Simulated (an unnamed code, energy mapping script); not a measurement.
# CsCrBr3 in a distorted perovskite structure: exchange couplings from total energies (octahedra turned by 6°), part 2 of 2

Wanted: the magnetic order of CsCrBr3 in a distorted perovskite structure, its couplings and an estimate of its ordering temperature, by PBEsol+U (3.32 eV).

PBEsol with U = 3.32 eV on Cr d, ortho-atomic projectors; plane waves, U on orthogonalised atomic orbitals unless named otherwise, collinear spin, no spin–orbit coupling.

So far. Step 3 (Parallel start in cell A (10 atoms)): The run ends ferromagnetic.

### Step 4. Compensated +− start in cell A (10 atoms)

This order reverses 4 of the 4 neighbours at 5.26 Å, counted for an average magnetic atom.

Contents of input.yaml:

```yaml
crystal:
  lattice:
    - [0.0, 0.0, 5.28960274]
    - [5.2606257427, 5.2606257427, 0.0]
    - [-5.2606257427, 5.2606257427, 0.0]
  atoms:
    - { symbol: Cs, position: [0.5, 0.0, 0.5] }
    - { symbol: Cs, position: [0.5, 0.5, 0.0] }
    - { symbol: Cr, position: [0.0, 0.0, 0.0], spin: 3.0 }
    - { symbol: Cr, position: [0.0, 0.5, 0.5], spin: -3.0 }
    - { symbol: Br, position: [0.5, 0.0, 0.0] }
    - { symbol: Br, position: [0.5, 0.5, 0.5] }
    - { symbol: Br, position: [0.0, 0.276276059, 0.223723941] }
    - { symbol: Br, position: [0.0, 0.723723941, 0.776276059] }
    - { symbol: Br, position: [0.0, 0.223723941, 0.723723941] }
    - { symbol: Br, position: [0.0, 0.776276059, 0.276276059] }
magnetization:
  spin_polarized: true
kpoints:
  mp_grid: { grid: [7, 5, 5] }
hamiltonian:
  xc: pbesol
  hubbard:
    sites:
      - { species: Cr, l: d, u_eff: 3.32 }
      - { site: 2, l: d, u_eff: 3.32, starting_ns: [{ spin: up, occupation_matrix: cr3_major }, { spin: down, occupation_matrix: cr3_minor }] }
      - { site: 3, l: d, u_eff: 3.32, starting_ns: [{ spin: up, occupation_matrix: cr4_minor }, { spin: down, occupation_matrix: cr4_major }] }
    projectors: ortho-atomic
    occupation_matrices:
      cr3_major:
        matrix:
          - [0.716, 0.0, 0.0, 0.0, 0.0]
          - [0.0, 0.995, 0.0, 0.0, 0.0]
          - [0.0, 0.0, 0.995, 0.0, 0.0]
          - [0.0, 0.0, 0.0, 0.726, 0.061]
          - [0.0, 0.0, 0.0, 0.061, 0.981]
      cr3_minor:
        matrix:
          - [0.109, 0.0, 0.0, 0.0, 0.0]
          - [0.0, 0.036, 0.0, 0.0, 0.0]
          - [0.0, 0.0, 0.036, 0.0, 0.0]
          - [0.0, 0.0, 0.0, 0.107, -0.013]
          - [0.0, 0.0, 0.0, -0.013, 0.038]
      cr4_major:
        matrix:
          - [0.716, 0.0, 0.0, 0.0, 0.0]
          - [0.0, 0.995, 0.0, 0.0, 0.0]
          - [0.0, 0.0, 0.995, 0.0, 0.0]
          - [0.0, 0.0, 0.0, 0.726, -0.061]
          - [0.0, 0.0, 0.0, -0.061, 0.981]
      cr4_minor:
        matrix:
          - [0.109, 0.0, 0.0, 0.0, 0.0]
          - [0.0, 0.036, 0.0, 0.0, 0.0]
          - [0.0, 0.0, 0.036, 0.0, 0.0]
          - [0.0, 0.0, 0.0, 0.107, 0.013]
          - [0.0, 0.0, 0.0, 0.013, 0.038]
scf:
  occupations: { method: fermi_dirac, width: 0.05 }
output:
  eigenvalues: true
```

On the command line:

```console
$ dft run input.yaml --threads 4 --pin off --max-ram 8192MiB --backend cpu --events-out ev --progress --plain --runs-dir out
```

Numbers of over 12 decimals in the logs are rounded to 6 here.

The program printed:

```text
[...]
Crystal: 10 atoms, lattice volume = 292.771 Å³
Basis set: ecut = 420 eV, 5729 PW (Γ)
Bands: 57, of which v1, the nominal top of the filled ones, is band 44 counted from 1 (43 counted from 0)
Symmetry: 8 space group operations
[...]
k-points: 28 of 175
[...]
Starting moments: Σ|m| = 6 μB on 2 of 10 sites
Starting magnetic order: altermagnet, g-wave, planar spin-momentum locking; spin-degenerate planes through Γ normal to [0 0 1], [0 1 -1], [0 1 0], [0 1 1] of the run's lattice
[...]
SCF iter   1: F=—  HF=-34297.447607 eV  |F-HF|=—  |Δ(HF+E_count)|=         —  Δρ=2.82e-2 (↑2.82e-2 ↓2.82e-2)  dr2=5.14e0  dr2_m=1.45e0  M=-0.000 μB ∫|m|=8.469 μB  β_m=1.00  ethr=3.10e-3  ⟨swp⟩=8.4  Hψ=14584  notcnv=0  defer=120
[...]
SCF iter  20: F=—  HF=-34296.931947 eV  |F-HF|=—  |Δ(HF+E_count)|=   3.08e-3  Δρ=1.42e-2 (↑1.42e-2 ↓1.35e-2)  dr2=3.04e0  dr2_m=5.00e-2  M=-1.135 μB ∫|m|=8.544 μB  β_m=0.30  ethr=2.34e-6  ⟨swp⟩=2.2  Hψ=5561  notcnv=0  defer=325
[...]
spin-set hold released at iteration 20 (site moments' squared step at or under half its running peak, from the soft ceiling on): the magnetisation degrees of freedom join the quasi-Newton model from the next iteration; the mixer history was flushed
SCF iter  21: F=—  HF=-34296.560521 eV  |F-HF|=—  |Δ(HF+E_count)|=   3.71e-1  Δρ=7.71e-3 (↑7.71e-3 ↓6.04e-3)  dr2=1.23e-1  dr2_m=7.41e-2  M=-0.683 μB ∫|m|=8.564 μB  β_m=0.31  ethr=2.34e-6  ⟨swp⟩=4.9  Hψ=9438  notcnv=0  defer=327
[...]
SCF iter  59: F=—  HF=-34296.607314 eV  |F-HF|=—  |Δ(HF+E_count)|=   4.65e-3  Δρ=2.00e-3 (↑1.10e-3 ↓2.00e-3)  dr2=2.34e-2  dr2_m=3.54e-3  M=-0.468 μB ∫|m|=8.503 μB  ethr=1.14e-6  ⟨swp⟩=13.5  Hψ=22931  notcnv=0
[...]
iteration 59: the SCF's residuals had fallen too slowly under its mixing. It goes on by minimising its free energy, and can end on another state than longer mixing would; under `scf.algorithm: density_mixing` no SCF does so, but by `scf.convergence.dm_fallback`
SCF iter  60: F=—  HF=-34296.611524 eV  |F-HF|=—  |Δ(HF+E_count)|=   4.21e-3  Δρ=1.77e-3 (↑7.23e-4 ↓1.77e-3)  dr2=2.06e-2  dr2_m=1.71e-3  M=-0.565 μB ∫|m|=8.525 μB  ethr=1.14e-6  ⟨swp⟩=10.0  Hψ=27474  notcnv=0
[...]
SCF iter  65: F=-34296.612934 eV  HF=-34296.612934 eV  |F-HF|=3.12e-8  |Δ(HF+E_count)|=  2.33e-10  Δρ=1.95e-6 (↑1.70e-6 ↓1.95e-6)  dr2=2.69e-8  dr2_m=1.30e-9  M=-0.489 μB ∫|m|=8.477 μB  ethr=3.09e-11  ⟨swp⟩=1.4  Hψ=11169  notcnv=0
SCF 1 converged in 65 iterations: F = -34296.612934 eV  dr2 = 2.69e-8
[...]
SCF converged after 65 iterations
Magnetization: -0.4894 μB (43.7553 up, 44.2447 down)
Absolute magnetization: 8.4719 μB (∫|ρ↑−ρ↓|, with the PAW one-centre terms)
[...]
Per-site moments (μB) at R_I (Å): [(0.000149968, 1.460484), (0.000149968, 1.460484), (3.492382, 1.090981), (-3.784608, 1.090981), (-0.018054, 1.090981), (0.045523, 1.090981), (-0.029131, 1.090981), (-0.029131, 1.090981), (-0.029131, 1.090981), (-0.029131, 1.090981)]
Free energy (F): -34296.612934 eV
[...]
Internal energy: -34296.597242 eV  (E = F + TS)
E sigma→0 (E₀):  -34296.605088 eV
Entropy (-TS):   -0.015692 eV (-1.569 meV/atom)
Fermi energy:    5.571837 eV
[...]
--- Specified on-site occupations, and those of the state reported ---
  electrons in the specified blocks: 9.4780 specified, 9.3587 found
[...]
--- Band table (eV; the first three rows and the last of 56) ---
  k-point 0 ↑: bands = [... 40 lower, 3.9725, 3.9822, 3.9822, 4.0900, 6.0007, 8.1038, 8.9201, 9.3519, ... 9 higher]
  k-point 1 ↑: bands = [... 40 lower, 3.7973, 3.9277, 3.9547, 4.0278, 6.0257, 8.4441, 8.9255, 9.3743, ... 9 higher]
  k-point 2 ↑: bands = [... 40 lower, 3.6951, 3.8239, 3.9038, 3.9245, 6.0678, 8.9290, 9.1627, 9.4095, ... 9 higher]
  k-point 27 ↓: bands = [... 40 lower, 4.1332, 4.2025, 4.2775, 5.0062, 6.5302, 8.4329, 8.9030, 9.2883, ... 9 higher]
Occupation matrices written to <dir>
```

Elapsed: 3.2 min, on 4 threads of Arm Neoverse V1, shared host; peak memory 2.5 GiB; 12 min of CPU time.

Spin moment in the sphere by atom:

```tsv
atom	spin moment in the sphere (μB)
Cs1	0.00
Cs2	0.00
Cr3	3.49
Cr4	-3.78
Br5	-0.02
Br6	0.05
Br7	-0.03
Br8	-0.03
Br9	-0.03
Br10	-0.03
```

The run ends ferrimagnetic, 222.78 meV a magnetic atom above the parallel order of its cell, a difference that unlike orbital or electronic states can set, not exchange alone (energies taken at zero occupation width, not the printed F).

### Step 5. Mapping onto a Heisenberg model

Each energy difference is a sum of couplings weighted by the pairs that the order reverses. A few near shells are fitted to the differences by least squares. Energies are those extrapolated to zero occupation width, not the free energies F.

The orders side by side; each is measured from the parallel order in the same cell and on the same mesh:

```tsv
order	atoms	energy (meV a magnetic atom)	moments (μB)	moments kept as typed	opposed neighbours at 5.26 Å
parallel	10	0.00	3.74	yes	0
compensated +−	10	222.78	3.49 to 3.78	yes	4
```

The Heisenberg fit (each pair counts twice, positive J is ferromagnetic):

```tsv
pair	distance (Å)	neighbours	J (meV)
Cr–Cr	5.26	4	27.8
```

### Step 6. Outcome

| Property | Result |
| --- | --- |
| couplings | not to be trusted |

Between the runs the occupations of the corrected shell change by more than 0.2 electrons in one orbital, or the parallel runs differ in their moments. Whether a run was caught in another orbital state or the shell answers to the reversal itself, the energy differences hold more than the exchange of fixed moments, so a Heisenberg reading is in doubt. The cell was built from a prototype and relaxed before the change was imposed without further relaxation; a distortion that needs a larger cell, or another structure that the compound may prefer, is not captured.

[Logs and program files are shortened in this print: banners, set-up blocks, solver, clock and traceback lines can be left out without a mark of their own.]

[Logs are printed without paths, hosts, clocks, repeated set-up lines and the standing remarks that a program may print on its own settings, such as how far it seeks lower states.]

[Hosts, paths, dates, database ids (printed as entryN), source tags and the programs' standing remarks are cut or masked in the printed files.]

[Where a cell is said to come from a database of computed structures, the database is the Materials Project.]
